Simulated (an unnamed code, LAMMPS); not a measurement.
## Finding the fault: amorphous poly(phenylene vinylene) with methane (capped chains of 2 units) at 250 K (138 atoms)

Program: the unnamed code. The cell: 60 C and 78 H.

input.yaml

```yaml
crystal:
  lattice:
    - [7.909559, 0.0, 0.0]
    - [0.0, 7.909559, 0.0]
    - [0.0, 0.0, 7.909559]
  atoms:
    - { symbol: C, position: [0.16069, 0.10454, 0.92074] }
    - { symbol: C, position: [0.07439, 0.16173, 0.99962] }
    - { symbol: C, position: [0.03684, 0.27228, 0.97085] }
    - { symbol: C, position: [0.97131, 0.33566, 0.05224] }
    - { symbol: C, position: [0.93388, 0.27748, 0.15698] }
    - { symbol: C, position: [0.96343, 0.1625, 0.18403] }
    - { symbol: C, position: [0.03129, 0.10463, 0.10419] }
    - { symbol: C, position: [0.86685, 0.34819, 0.24294] }
    - { symbol: C, position: [0.78759, 0.31213, 0.32093] }
    - { symbol: C, position: [0.73419, 0.39225, 0.40263] }
    - { symbol: C, position: [0.62257, 0.37769, 0.43518] }
    - { symbol: C, position: [0.56819, 0.44994, 0.5184] }
    - { symbol: C, position: [0.63542, 0.5301, 0.58164] }
    - { symbol: C, position: [0.751, 0.54081, 0.55611] }
    - { symbol: C, position: [0.79957, 0.47478, 0.46635] }
    - { symbol: C, position: [0.57709, 0.59614, 0.67489] }
    - { symbol: C, position: [0.61013, 0.6982, 0.72449] }
    - { symbol: C, position: [0.53125, 0.77266, 0.80171] }
    [... 114 atom lines left out ...]
    - { symbol: H, position: [0.31825, 0.51995, 0.86749] }
    - { symbol: C, position: [0.82771, 0.68682, 0.00773] }
    - { symbol: H, position: [0.9197, 0.69779, 0.02504] }
    - { symbol: H, position: [0.79042, 0.63546, 0.08371] }
    - { symbol: H, position: [0.82113, 0.64884, 0.92268] }
    - { symbol: H, position: [0.78783, 0.77625, 0.00702] }
kpoints:
  mp_grid: { grid: [1, 1, 1] }
hamiltonian:
  xc: pbe
  dispersion: d3bj
scf:
  occupations: { method: fixed }
  max_iter: 50
output:
  forces: true
```

Command:

```bash
dft run input.yaml --threads 4 --pin off --max-ram 8192MiB --backend cpu --events-out ev --progress --plain --runs-dir out
```

Numbers of over 12 decimals in the logs are rounded to 6 here.

The log of the run:

```text
Engine: dft, aarch64-unknown-linux-gnu
Pseudopotentials: kind: paw
Pseudopotential: C, paw, valence charge 4, recommended cutoff 420 eV (normal), C.paw
Pseudopotential: H, paw, valence charge 1, recommended cutoff 420 eV (normal), H.paw
[... 5 lines on functional and potentials left out ...]
Crystal: 138 atoms, lattice volume = 494.831 Å³
Basis set: ecut = 420 eV, 9771 PW (Γ), exchange–correlation on 108×108×108 points (8 copies of the dense FFT grid, shifted against one another)
Bands: 297, of which v1, the nominal top of the filled ones, is band 159 counted from 1 (158 counted from 0)
Symmetry: 1 space group operations
Space group: P1 (ITA 1), of the structure as read, at distance tolerance 7.9e-5 Å
k-points: 1
[... 5 lines on functional and potentials left out ...]
Initial density: superposition of atomic densities (neutral atoms: chi_scale 0, normalization atom), corrected by the library's trained network
Initial wavefunctions: pseudopotential atomic-orbital guess
Functional: x = pbe(κ = 0.804, μ = 0.219515), c = pbe(β = 0.066725)
SCF iter   1: F=—  HF=-15415.773210 eV  |F-HF|=—  |Δ(HF+E_count)|=         —  Δρ=6.09e-2  dr2=1.52e1  ethr=1.77e-3  ⟨swp⟩=5.0  Hψ=970  notcnv=0  defer=136
preconditioner: auto → Resta (q_TF=auto, 2.534 Å⁻¹)  ε∞=2.5  [insulator: Δε(μ)=3.924 eV  Ē_g=24.086 eV  n_scr=146 (ndim 8)  ℏωp=29.8 eV  f_vac=0.053  ε∞_Penn≈2.5]
SCF iter   2: F=—  HF=-15411.029349 eV  |F-HF|=—  |Δ(HF+E_count)|=    4.74e0  Δρ=2.60e-2  dr2=2.22e0  ethr=1.77e-3  ⟨swp⟩=3.0  Hψ=421  notcnv=0  defer=136
SCF iter   3: F=—  HF=-15410.582317 eV  |F-HF|=—  |Δ(HF+E_count)|=   4.47e-1  Δρ=5.33e-3  dr2=8.56e-2  ethr=6.98e-4  ⟨swp⟩=3.0  Hψ=329  notcnv=0  defer=43
automatic band count: iteration 3 solves 204 bands in place of 297: the levels show a gap, and the empty bands left out lie too high to hold charge; the band table lists the bands solved (type scf.n_extra_bands for more)
SCF iter   4: F=—  HF=-15410.602058 eV  |F-HF|=—  |Δ(HF+E_count)|=   1.97e-2  Δρ=1.06e-3  dr2=5.09e-3  ethr=2.69e-5  ⟨swp⟩=4.0  Hψ=375  notcnv=0  defer=43
SCF iter   5: F=—  HF=-15410.603696 eV  |F-HF|=—  |Δ(HF+E_count)|=   1.64e-3  Δρ=3.15e-4  dr2=5.11e-4  ethr=1.60e-6  ⟨swp⟩=2.0  Hψ=282  notcnv=0  defer=43
SCF iter   6: F=—  HF=-15410.603933 eV  |F-HF|=—  |Δ(HF+E_count)|=   2.36e-4  Δρ=8.69e-5  dr2=3.95e-5  ethr=1.61e-7  ⟨swp⟩=2.0  Hψ=287  notcnv=0  defer=43
SCF iter   7: F=—  HF=-15410.605551 eV  |F-HF|=—  |Δ(HF+E_count)|=   1.62e-3  Δρ=2.11e-5  dr2=2.32e-6  ethr=1.24e-8  ⟨swp⟩=2.0  Hψ=305  notcnv=0  defer=41
SCF iter   8: F=-15410.605552 eV  HF=-15410.605552 eV  |F-HF|=1.61e-7  |Δ(HF+E_count)|=   1.52e-6  Δρ=6.50e-6  dr2=2.05e-7  ethr=1.56e-10  ⟨swp⟩=5.0  Hψ=700  notcnv=0
SCF 1 converged in 8 iterations: F = -15410.605552 eV  dr2 = 2.05e-7
[...]
SCF converged after 8 iterations
Free energy (F): -15410.605552 eV
Harris-Foulkes:  -15410.605552 eV  (|F-HF|=1.61e-7)
Internal energy: -15410.605552 eV  (E = F + TS)
E sigma→0 (E₀):  -15410.605552 eV
Fermi energy:    8.611612 eV
--- Per-component energies (eV) ---
  E_band       = -571.937361
  E_kinetic    = 9243.882322
  E_local      = -21342.312182  (includes V_loc(G=0)·N_el)
  E_nonlocal   = 2912.850208
  E_hartree    = 7395.127238
  E_xc         = -4177.924514
  E_vxc        = -5234.986948  (∫ρ·V_xc dr)
  E_paw        = -6394.173013  (= ΣΔE_a)
  E_vpaw       = -941.422332  (= ΣTr[D̂ρ^β])
  E_aug_tail   = -0.195097  (compensation charges beyond the density's cutoff)
  E_ewald      = -3027.511560
  E_disp       = -20.348954  (pairwise vdW)
  E_smearing   = -0.000000  (= −TS)
  E_closure    = 0.000000  (closes the sum)
  Σ components = -15410.605552   (vs F -15410.605552, Δ=0.00e0)
--- Forces (eV/Å), atoms counted from 1 ---
  atom   1  C     14.50903790   -13.07238229   -15.01143312
  atom   2  C      8.60652869   -23.35338578    -2.09192418
  atom   3  C      0.62197722    21.20009364   -35.82228324
  atom   4  C    -11.13387609    30.08792749    -0.45277610
  atom   5  C    -11.75577132    16.00028190     4.40233701
  atom   6  C    -17.02159878   -17.81104635    38.39107902
  atom   7  C     17.39345725   -38.62926263    -6.93609421
  atom   8  C     19.16622928    22.84816739   -19.53642492
  atom   9  C    -18.68391552   -30.51231916    12.98998205
  atom  10  C     21.03826799    -0.55293223   -16.95230973
  atom  11  C    -43.48512783   -32.06127108   -10.10225526
  atom  12  C    -39.16445008    -5.24684590    -0.91234183
  atom  13  C    -16.31970412    10.10582062    16.10309342
  atom  14  C     37.00008835    29.78635616    19.79032039
[...]
atom 137  H     -2.97235030   -14.89506661   -31.56160314
  atom 138  H    -11.07555524    24.08629781    -0.09384418
  max |Σ_I F_I| component: 2.46e-4 eV/Å
```

The job ended after 4.3 s (4 threads of Arm Neoverse V1, shared host; peak memory 0.65 GiB; 16 s of CPU time).

Reading the cycles: dr2 is the Hartree energy of the density residual (eV), the measure of convergence; HF is the Harris–Foulkes estimate of the energy, which meets the free energy F at convergence.

Against a sound run (Kohn-Sham DFT, PBE+D3(BJ), PAW (set soft_2), plane waves):

- r.m.s. difference of force components: 17660 meV/Å
- longest difference of force vectors: 50730 meV/Å
- force difference over r.m.s. force: 2098 %

What is at fault here, and what would mend it?

A lattice far too small: crystal.lattice = [[7.909559, 0.0, 0.0], [0.0, 7.909559, 0.0], [0.0, 0.0, 7.909559]].

The fix is to restore the lattice.

The run converged all the same, so the exit status doesn't show the fault.

[Logs are printed without paths, hosts, clocks, repeated set-up lines and the standing remarks that a program may print on its own settings, such as how far it seeks lower states.]

[Hosts, paths, dates, database ids (printed as entryN), source tags and the programs' standing remarks are cut or masked in the printed files.]
